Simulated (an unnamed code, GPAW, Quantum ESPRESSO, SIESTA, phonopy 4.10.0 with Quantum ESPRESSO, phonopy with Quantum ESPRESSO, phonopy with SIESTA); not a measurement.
**KAl3 (Pm-3m): zone-centre modes from displaced atoms**

Aim: the zone-centre modes of KAl3 (Pm-3m) from the forces on displaced atoms, in more than one program.

Program: Quantum ESPRESSO 7.5. Level of theory: DFT LDA, scalar-relativistic, plane waves, JTH PAW pseudopotentials (first level). Results are calculated unless marked as measured.

The structure was built from a prototype and need not be the compound's stable phase.

**1. Set-up**

The structure is cubic, space group Pm-3m (No. 221). Conventional cell: a = 4.886 Å, b = 4.886 Å, c = 4.886 Å, α = 90.00°, β = 90.00°, γ = 90.00°. Nearest to K lie 12 Al at 3.45 Å. Nearest to Al lie 4 K at 3.45 Å and 8 Al at 3.45 Å. Farther neighbours are not listed.

**2. A probe with smearing**

A cheap run with smearing and empty bands tells whether the crystal has a gap, which sets the smearing width and the k meshes later on.

This step: DFT LDA, scalar-relativistic, plane waves, PAW; PAW set soft_1 (unnamed code).

input.yaml reads:

```yaml
crystal:
  lattice:
    - [4.88595171, 0.0, 0.0]
    - [0.0, 4.88595171, 0.0]
    - [0.0, 0.0, 4.88595171]
  atoms:
    - { symbol: K, position: [0.0, 0.0, 0.0] }
    - { symbol: Al, position: [0.0, 0.5, 0.5] }
    - { symbol: Al, position: [0.5, 0.0, 0.5] }
    - { symbol: Al, position: [0.5, 0.5, 0.0] }
kpoints:
  mp_grid: { grid: [4, 4, 4] }
hamiltonian:
  xc: lda
  pseudopotentials: { kind: paw, paw: { folder: soft_1 }, xc_functional: pbe }
scf:
  occupations: { method: gaussian, width: 0.1 }
output:
  forces: true
  stress: true
  eigenvalues: true
```

On the command line:

```bash
$ dft run input.yaml --threads 4 --pin off --max-ram 9216MiB --backend cpu --events-out ev --progress --plain --runs-dir out
```

Numbers of over 12 decimals in the logs are rounded to 6 here.

What it wrote:

```text
Engine: dft, x86_64-unknown-linux-gnu
Pseudopotentials: kind: paw
Pseudopotential: K, paw, valence charge 9, recommended cutoff 420 eV (normal), soft_1/K.paw
Pseudopotential: Al, paw, valence charge 3, recommended cutoff 420 eV (normal), soft_1/Al.paw
Functional definition: SPW92
  exchange = slater_x
  correlation = pw_c
Crystal: 4 atoms, lattice volume = 116.640 Å³
Basis set: ecut = 420 eV, 2301 PW (Γ)
Bands: 13, of which v1, the nominal top of the filled ones, is band 9 counted from 1 (8 counted from 0)
Symmetry: 48 space group operations
Space group: Pm-3m (ITA 221), of the structure as read, at distance tolerance 4.9e-5 Å
k-points: 10 of 64
Non-local potential: K, projectors of the file, l = 0: 3, l = 1: 2, l = 2: 2
Non-local potential: Al, projectors of the file, l = 0: 2, l = 1: 2, l = 2: 1
PAW form: soft (Blöchl's): semilocal exchange-correlation on the pseudo side does not see the compensation charge
[...]
E_smearing   = -0.012779  (= −TS)
  E_closure    = -0.000000  (closes the sum)
  Σ components = -3032.369953   (vs F -3032.369953, Δ=0.00e0)
--- Forces (eV/Å), atoms counted from 1 ---
  atom   1  K     -0.00000000    -0.00000000     0.00000000
  atom   2  Al     0.00000000     0.00000000    -0.00000000
  atom   3  Al     0.00000000    -0.00000000     0.00000000
  atom   4  Al    -0.00000000     0.00000000    -0.00000000
  max |Σ_I F_I| component: 8.92e-31 eV/Å
--- Stress (GPa, compression-positive) ---
       -5.509517       0.000000       0.000000
        0.000000      -5.509517       0.000000
        0.000000       0.000000      -5.509517
  P = ⅓ Tr σ = -5.5095 GPa (-55.095 kbar)
--- Band table (eV; the first three rows and the last of 10) ---
  k-point 0: bands = [... 5 lower, 1.5363, 1.5363, 2.9887, 2.9887, 2.9887, 6.3166, 7.1388, 7.1388]
  k-point 1: bands = [... 5 lower, 0.0446, 1.8141, 3.1781, 3.1781, 4.2069, 5.4258, 5.8690, 5.8690]
  k-point 2: bands = [... 5 lower, -1.3498, 2.2350, 3.4548, 3.4548, 4.3343, 5.0975, 5.0975, 5.6455]
  k-point 9: bands = [... 5 lower, -0.2000, -0.2000, 1.2017, 2.5191, 2.5191, 2.5191, 6.3713, 10.2163]
[key lines of the parts left out:]
SCF converged after 7 iterations
Free energy (F): -3032.369953 eV
Fermi energy:    3.548433 eV
```

Elapsed: 2.4 s, on 4 threads of Intel Xeon at 2.70GHz, shared host; peak memory 0.34 GiB; 1.7 s of CPU time.

Worked out from the results:

- pressure: -5.510 GPa
- volume per atom: 29.16 Å³
- gap on the k-mesh: 0 eV

No gap opens on this mesh, so smearing is kept; the start stands at -5.5 GPa.

**3. The level's own cell, Quantum ESPRESSO LDA**

A level has its own equilibrium cell, which is sought here; levels that aren't relaxed below take the first one's cell. Plane waves with JTH PAW potentials: the basis doesn't move with the atoms and converges with the cutoff.

This step: DFT LDA, scalar-relativistic, plane waves, JTH PAW pseudopotentials (Quantum ESPRESSO 7.5).

relax.py reads:

```python
import os
import numpy as np
from ase.io import read, write
from ase.calculators.espresso import Espresso, EspressoProfile
from ase.constraints import FixSymmetry
from ase.optimize import BFGS
from ase.filters import FrechetCellFilter

def calculator(label):
    return Espresso(profile=EspressoProfile(command='mpirun -n 4 pw.x -nk 4', pseudo_dir=os.path.abspath('pseudo')), directory=label,
                    pseudopotentials={'K': 'K.upf', 'Al': 'Al.upf'}, kpts=(10, 10, 10),
                    input_data=dict(ecutwfc=54.0, ecutrho=270.0, occupations='smearing', smearing='fd', degauss=0.00735, conv_thr=1e-10,
                                    mixing_beta=0.7, electron_maxstep=200, tprnfor=True, tstress=True))

atoms = read('POSCAR')
atoms.set_constraint(FixSymmetry(atoms, symprec=1e-3))
atoms.calc = calculator('relax')
opt = BFGS(FrechetCellFilter(atoms), trajectory='relax.traj')
if not opt.run(fmax=0.002, steps=80):
    raise RuntimeError('relaxation not converged')
print('cell', atoms.cell.cellpar().round(4), 'volume per atom', round(atoms.get_volume() / len(atoms), 4))
```

POSCAR reads:

```
K  Al
 1.0000000000000000
     4.8859517099999996    0.0000000000000000    0.0000000000000000
     0.0000000000000000    4.8859517099999996    0.0000000000000000
     0.0000000000000000    0.0000000000000000    4.8859517099999996
 K   Al 
   1   3
Direct
  0.0000000000000000  0.0000000000000000  0.0000000000000000
  0.0000000000000000  0.5000000000000000  0.5000000000000000
  0.5000000000000000  0.0000000000000000  0.5000000000000000
  0.5000000000000000  0.5000000000000000  0.0000000000000000
```

On the command line:

```bash
$ python relax.py
```

What it wrote:

```text
[clock times left out]
Step          Energy          fmax
BFGS:    0    -3027.770478        1.071314
BFGS:    1    -3027.819091        1.047124
BFGS:    2    -3028.334004        0.638123
BFGS:    3    -3028.533460        0.021059
BFGS:    4    -3028.533627        0.004551
BFGS:    5    -3028.533634        0.000020
cell [ 4.4099  4.4099  4.4099 90.     90.     90.    ] volume per atom 21.44
```

Relaxation path:

```
step  energy less that of the first step (eV)  volume (Å³)
   1                                   0.0000       116.64
   2                                  -0.0486       115.31
   3                                  -0.5635        99.25
   4                                  -0.7630        85.42
   5                                  -0.7631        85.83
   6                                  -0.7632        85.76
```

```
conventional cell, symmetrised  before  after   change
                         a (Å)   4.886  4.410   -9.7 %
                         b (Å)   4.886  4.410   -9.7 %
                         c (Å)   4.886  4.410   -9.7 %
              volume (Å³/atom)   29.16  21.44  -26.5 %
```

Final coordinates:

```xyz
4
Lattice="4.4099 0.0000 0.0000 0.0000 4.4099 0.0000 0.0000 0.0000 4.4099" Properties=species:S:1:pos:R:3 pbc="T T T"
K     0.0000    0.0000    0.0000
Al    0.0000    2.2049    2.2049
Al    2.2049    0.0000    2.2049
Al    2.2049    2.2049    0.0000
```

Numbers from this step:

```
volume per atom : 21.44 Å³
```

The cutoff is raised for this step, since the stress converges more slowly than the forces and a low one would shrink the cell.

**4. Forces on displaced atoms, Quantum ESPRESSO LDA (own cell)**

At the zone centre all cells move alike, so single atoms of the unit cell are moved, by 0.03 Å along the few directions that symmetry leaves unlike.

forces.py reads:

```python
import os
import numpy as np
from ase.io import read, write
from ase.calculators.espresso import Espresso, EspressoProfile
from glob import glob

def calculator(label):
    return Espresso(profile=EspressoProfile(command='mpirun -n 4 pw.x -nk 4', pseudo_dir=os.path.abspath('pseudo')), directory=label,
                    pseudopotentials={'K': 'K.upf', 'Al': 'Al.upf'}, kpts=(10, 10, 10),
                    input_data=dict(ecutwfc=40.0, ecutrho=200.0, occupations='smearing', smearing='fd', degauss=0.00735, conv_thr=1e-10,
                                    mixing_beta=0.7, electron_maxstep=200, tprnfor=True, tstress=False))

forces = []
for name in sorted(glob('POSCAR-*')):
    atoms = read(name, format='vasp')
    atoms.calc = calculator(name.replace('POSCAR', 'disp'))
    forces.append(atoms.get_forces())
    print(name, 'energy', round(atoms.get_potential_energy(), 6), 'eV  largest force', round(float(abs(forces[-1]).max()), 5), 'eV/A', flush=True)
np.save('forces.npy', np.array(forces))
```

POSCAR reads:

```
K  Al
 1.0000000000000000
     4.4098975000000014    0.0000000000000000    0.0000000000000000
     0.0000000000000000    4.4098975000000014    0.0000000000000000
     0.0000000000000000    0.0000000000000000    4.4098975000000014
 K   Al 
   1   3
Direct
  0.0000000000000000  0.0000000000000000  0.0000000000000000
  0.0000000000000000  0.4999999999999999  0.4999999999999999
  0.4999999999999999  0.0000000000000000  0.4999999999999999
  0.4999999999999999  0.4999999999999999  0.0000000000000000
```

displace.py reads:

```python
import phonopy
from phonopy.interface.calculator import read_crystal_structure, write_supercells_with_displacements

cell, info = read_crystal_structure('POSCAR', interface_mode='vasp')
ph = phonopy.Phonopy(cell, supercell_matrix=[1, 1, 1], primitive_matrix='P')
ph.generate_displacements(distance=0.03)
write_supercells_with_displacements('vasp', ph.supercell, ph.supercells_with_displacements)
ph.save('phonopy_disp.yaml')
print(len(ph.supercells_with_displacements), 'displaced supercells of', len(ph.supercell), 'atoms')
```

On the command line:

```bash
$ python displace.py
$ python forces.py
```

What it wrote:

```text
POSCAR-001 energy -3028.527545 eV  largest force 0.16962 eV/A
POSCAR-002 energy -3028.529459 eV  largest force 0.05842 eV/A
```

The largest force components lie between 0.058 and 0.17 eV/Å. The forces are taken at 40 Ry, well under the cutoff of the relaxation, so they carry a larger basis error.

**5. Force constants by phonopy, Quantum ESPRESSO LDA (own cell)**

Forces over shifts give the constants, symmetry fills in the rest, and the drift of the forces is removed so that the acoustic modes vanish at Γ.

phonons.py reads:

```python
import numpy as np
import phonopy

ph = phonopy.load('phonopy_disp.yaml', produce_fc=False, is_nac=False)
f = np.load('forces.npy')
ph.forces = f - f.mean(axis=1, keepdims=True)
ph.produce_force_constants()
ph.symmetrize_force_constants()
ph.run_qpoints([[0, 0, 0]])
print('THz', np.round(ph.qpoints.frequencies[0], 3))
ph.set_irreps([0, 0, 0], degeneracy_tolerance=0.05)
ph.show_irreps()
```

On the command line:

```bash
$ python phonons.py
```

What it wrote:

```text
THz [-0.     0.     0.     0.996  0.996  0.996  4.957  4.957  4.957  7.734
  7.734  7.734]

-------------------------------
  Irreducible representations
-------------------------------
q-point: [0. 0. 0.]
Point group: m-3m
Point group at q-point: m-3m

Original rotation matrices:

     1         2         3         4         5         6
 --------  --------  --------  --------  --------  --------
  1  0  0  -1  0  0   0 -1  0   0  1  0  -1  0  0   1  0  0
  0  1  0   0 -1  0   1  0  0  -1  0  0   0 -1  0   0  1  0
  0  0  1   0  0 -1   0  0  1   0  0 -1   0  0  1   0  0 -1

     7         8         9        10        11        12
 --------  --------  --------  --------  --------  --------
  0  1  0   0 -1  0   1  0  0  -1  0  0   0 -1  0   0  1  0
 -1  0  0   1  0  0   0 -1  0   0  1  0  -1  0  0   1  0  0
  0  0  1   0  0 -1   0  0 -1   0  0  1   0  0 -1   0  0  1

    13        14        15        16        17        18
 --------  --------  --------  --------  --------  --------
 -1  0  0   1  0  0   0  1  0   0 -1  0   0  0  1   0  0 -1
  0  1  0   0 -1  0   1  0  0  -1  0  0   1  0  0  -1  0  0
  0  0 -1   0  0  1   0  0 -1   0  0  1   0  1  0   0 -1  0

    19        20        21        22        23        24
 --------  --------  --------  --------  --------  --------
  0  0  1   0  0 -1   0  0  1   0  0 -1   0  0  1   0  0 -1
  0 -1  0   0  1  0  -1  0  0   1  0  0   0  1  0   0 -1  0
  1  0  0  -1  0  0   0 -1  0   0  1  0  -1  0  0   1  0  0

    25        26        27        28        29        30
 --------  --------  --------  --------  --------  --------
  0  0 -1   0  0  1   0  0 -1   0  0  1   0  0 -1   0  0  1
  1  0  0  -1  0  0   0 -1  0   0  1  0  -1  0  0   1  0  0
  0 -1  0   0  1  0  -1  0  0   1  0  0   0  1  0   0 -1  0

    31        32        33        34        35        36
 --------  --------  --------  --------  --------  --------
  0  0 -1   0  0  1   0  1  0   0 -1  0   1  0  0  -1  0  0
[...]
37        38        39        40        41        42
 --------  --------  --------  --------  --------  --------
[...]
43        44        45        46        47        48
 --------  --------  --------  --------  --------  --------
[...]
Transformation matrix:

 1.000  0.000  0.000
 0.000  1.000  0.000
 0.000  0.000  1.000

Rotation matrices after transformation matrix:

     E         i        C4        S4       C4^2       sgh
 --------  --------  --------  --------  --------  --------
[...]
C4        S4       C4^2       sgh       C2        sgd
 --------  --------  --------  --------  --------  --------
[...]
C4^2       sgh       C2        sgd       C3        S6
 --------  --------  --------  --------  --------  --------
[...]
C2        sgd       C3        S6        C4        S4
 --------  --------  --------  --------  --------  --------
[...]
C3        S6        C2        sgd       C3        S6
 --------  --------  --------  --------  --------  --------
[...]
C4        S4        C3        S6        C4        S4
 --------  --------  --------  --------  --------  --------
[...]
0  1  0   0 -1  0   0  0  1   0  0 -1   0  0  1   0  0 -1
  1  0  0  -1  0  0   1  0  0  -1  0  0   0 -1  0   0  1  0

    C3        S6        C2        sgd       C3        S6
 --------  --------  --------  --------  --------  --------
  0 -1  0   0  1  0  -1  0  0   1  0  0   0 -1  0   0  1  0
  0  0  1   0  0 -1   0  0  1   0  0 -1   0  0 -1   0  0  1
 -1  0  0   1  0  0   0  1  0   0 -1  0   1  0  0  -1  0  0

    C2        sgd       C3        S6        C4        S4
 --------  --------  --------  --------  --------  --------
 -1  0  0   1  0  0   0  1  0   0 -1  0   1  0  0  -1  0  0
  0  0 -1   0  0  1   0  0 -1   0  0  1   0  0 -1   0  0  1
  0 -1  0   0  1  0  -1  0  0   1  0  0   0  1  0   0 -1  0

Character table:

  1 (  -0.000): T1u
    ( 3,   0.0) ( 3, 180.0) ( 1,   0.0) ( 1, 180.0) ( 1, 180.0) ( 1,   0.0)
    ( 1,   0.0) ( 1, 180.0) ( 1, 180.0) ( 1,   0.0) ( 1, 180.0) ( 1,   0.0)
    ( 1, 180.0) ( 1,   0.0) ( 1, 180.0) ( 1,   0.0) ( 0,   0.0) ( 0,   0.0)
    ( 1, 180.0) ( 1,   0.0) ( 0,   0.0) ( 0,   0.0) ( 1,   0.0) ( 1, 180.0)
    ( 0,   0.0) ( 0,   0.0) ( 1, 180.0) ( 1,   0.0) ( 0,   0.0) ( 0,   0.0)
    ( 1,   0.0) ( 1, 180.0) ( 0,   0.0) ( 0,   0.0) ( 1,   0.0) ( 1, 180.0)
    ( 0,   0.0) ( 0,   0.0) ( 1, 180.0) ( 1,   0.0) ( 0,   0.0) ( 0,   0.0)
    ( 1, 180.0) ( 1,   0.0) ( 0,   0.0) ( 0,   0.0) ( 1,   0.0) ( 1, 180.0)

  4 (   0.996): T1u
    ( 3,   0.0) ( 3, 180.0) ( 1,   0.0) ( 1, 180.0) ( 1, 180.0) ( 1,   0.0)
    ( 1,   0.0) ( 1, 180.0) ( 1, 180.0) ( 1,   0.0) ( 1, 180.0) ( 1,   0.0)
    ( 1, 180.0) ( 1,   0.0) ( 1, 180.0) ( 1,   0.0) ( 0,   0.0) ( 0,   0.0)
    ( 1, 180.0) ( 1,   0.0) ( 0,   0.0) ( 0,   0.0) ( 1,   0.0) ( 1, 180.0)
    ( 0,   0.0) ( 0,   0.0) ( 1, 180.0) ( 1,   0.0) ( 0,   0.0) ( 0,   0.0)
    ( 1,   0.0) ( 1, 180.0) ( 0,   0.0) ( 0,   0.0) ( 1,   0.0) ( 1, 180.0)
    ( 0,   0.0) ( 0,   0.0) ( 1, 180.0) ( 1,   0.0) ( 0,   0.0) ( 0,   0.0)
    ( 1, 180.0) ( 1,   0.0) ( 0,   0.0) ( 0,   0.0) ( 1,   0.0) ( 1, 180.0)

  7 (   4.957): T2u
[...]
10 (   7.734): T1u
    ( 3,   0.0) ( 3, 180.0) ( 1,   0.0) ( 1, 180.0) ( 1, 180.0) ( 1,   0.0)
    ( 1,   0.0) ( 1, 180.0) ( 1, 180.0) ( 1,   0.0) ( 1, 180.0) ( 1,   0.0)
    ( 1, 180.0) ( 1,   0.0) ( 1, 180.0) ( 1,   0.0) ( 0,   0.0) ( 0,   0.0)
    ( 1, 180.0) ( 1,   0.0) ( 0,   0.0) ( 0,   0.0) ( 1,   0.0) ( 1, 180.0)
    ( 0,   0.0) ( 0,   0.0) ( 1, 180.0) ( 1,   0.0) ( 0,   0.0) ( 0,   0.0)
    ( 1,   0.0) ( 1, 180.0) ( 0,   0.0) ( 0,   0.0) ( 1,   0.0) ( 1, 180.0)
    ( 0,   0.0) ( 0,   0.0) ( 1, 180.0) ( 1,   0.0) ( 0,   0.0) ( 0,   0.0)
    ( 1, 180.0) ( 1,   0.0) ( 0,   0.0) ( 0,   0.0) ( 1,   0.0) ( 1, 180.0)
```

Numbers from this step:

```yaml
highest_optical_zone_centre_mode_no_lo_to_term: 258.0 cm⁻¹
lowest_optical_zone_centre_mode: 33.24 cm⁻¹
```

No LO-TO term; unit eigenvectors of the mass-weighted matrix. The modes at Γ (shares of kinetic energy by element, %):

```
mode  frequency (cm⁻¹)  symmetry  K %  Al %
   1               0.0       T1u   33    67
   2               0.0       T1u   33    67
   3               0.0       T1u   33    67
   4              33.2       T1u    8    92
   5              33.2       T1u    8    92
   6              33.2       T1u    8    92
   7             165.3       T2u    0   100
   8             165.3       T2u    0   100
   9             165.3       T2u    0   100
  10             258.0       T1u   59    41
  11             258.0       T1u   59    41
  12             258.0       T1u   59    41
```

Displacements in mode 6 (33.2 cm⁻¹), the largest set to 1:
```
K1  -0.27  0.02 -0.03
Al2  1.00  0.02 -0.03
Al3 -0.30 -0.07 -0.03
Al4 -0.30  0.02  0.10
```

Displacements in mode 12 (258.0 cm⁻¹), the largest set to 1:
```
K1   0.00  0.00  1.00
Al2  0.00  0.00 -0.71
Al3  0.00  0.00 -0.71
Al4  0.00  0.00 -0.03
```

The lowest optical mode at Γ lies at 33 cm⁻¹.

**6. The level's own cell, SIESTA LDA SZP**

A level has its own equilibrium cell, which is sought here; levels that aren't relaxed below take the first one's cell. Strictly confined atomic orbitals (SZP) keep the basis small; forces then carry an error of the basis and a ripple from the real-space grid.

This step: DFT LDA, numerical atomic orbitals (SZP), PseudoDojo norm-conserving pseudopotentials converted to PSML (SIESTA 5.4.2).

relax.py reads:

```python
import os
import numpy as np
from ase.io import read, write
from ase.units import Rydberg
from ase.calculators.siesta import Siesta
from ase.calculators.siesta.parameters import Species
from ase.constraints import FixSymmetry
from ase.optimize import BFGS
from ase.filters import FrechetCellFilter

def calculator(label):
    return Siesta(label='siesta', directory=label, command='mpirun -n 4 siesta < PREFIX.fdf > PREFIX.out', xc='PW92', basis_set='SZP',
                  energy_shift=0.005 * Rydberg, mesh_cutoff=800 * Rydberg, spin='non-polarized', pseudo_path=os.path.abspath('pseudo'), symlink_pseudos=True,
                  species=[Species(symbol=e, basis_set='SZP', pseudopotential=e + '.psml') for e in ['K', 'Al']],
                  fdf_arguments={'kgrid.MonkhorstPack': ['10 0 0 0.0', '0 10 0 0.0', '0 0 10 0.0'], 'SCF.DM.Tolerance': 1e-6, 'MaxSCFIterations': 200, 'SCF.MustConverge': True,
                                 'ElectronicTemperature': '0.1 eV', 'SCF.Mixer.Weight': 0.2, 'SCF.Mixer.History': 8, 'Diag.ParallelOverK': True,
                                 'Grid.CellSampling': ['0.5 0.5 0.0', '0.5 0.0 0.5', '0.0 0.5 0.5']})

atoms = read('POSCAR')
atoms.set_constraint(FixSymmetry(atoms, symprec=1e-3))
atoms.calc = calculator('relax')
opt = BFGS(FrechetCellFilter(atoms), trajectory='relax.traj')
if not opt.run(fmax=0.002, steps=80):
    raise RuntimeError('relaxation not converged')
print('cell', atoms.cell.cellpar().round(4), 'volume per atom', round(atoms.get_volume() / len(atoms), 4))
```

POSCAR is that of step 4.

On the command line:

```bash
$ python relax.py
```

What it wrote:

```text
[clock times left out]
Step          Energy          fmax
BFGS:    0    -1003.919484        0.611379
BFGS:    1    -1003.934925        0.569241
BFGS:    2    -1004.043630        0.068241
BFGS:    3    -1004.045456        0.009601
BFGS:    4    -1004.045482        0.000127
cell [ 4.5732  4.5732  4.5732 90.     90.     90.    ] volume per atom 23.9107
```

Step by step:

```
step  energy less that of the first step (eV)  volume (Å³)
   1                                   0.0000        85.76
   2                                  -0.0154        86.32
   3                                  -0.1241        94.31
   4                                  -0.1260        95.45
   5                                  -0.1260        95.64
```

```
conventional cell, symmetrised  before  after   change
                         a (Å)   4.410  4.573   +3.7 %
                         b (Å)   4.410  4.573   +3.7 %
                         c (Å)   4.410  4.573   +3.7 %
              volume (Å³/atom)   21.44  23.91  +11.5 %
```

The relaxed structure:

```xyz
4
Lattice="4.5732 0.0000 0.0000 0.0000 4.5732 0.0000 0.0000 0.0000 4.5732" Properties=species:S:1:pos:R:3 pbc="T T T"
K     0.0000    0.0000    0.0000
Al    0.0000    2.2866    2.2866
Al    2.2866    0.0000    2.2866
Al    2.2866    2.2866    0.0000
```

Numbers from this step:

```
volume per atom : 23.91 Å³
```

Its volume is 11.5 % above that of the first level, more than one functional should allow: the basis or the potentials of one of the two are at fault.

[end of part 1 of 2]

[Host names and launcher messages were left out of these logs when they were recorded.]

[Logs are printed without paths, hosts, clocks, repeated set-up lines and the standing remarks that a program may print on its own settings, such as how far it seeks lower states.]

[Hosts, paths, dates, database ids (printed as entryN), source tags and the programs' standing remarks are cut or masked in the printed files.]
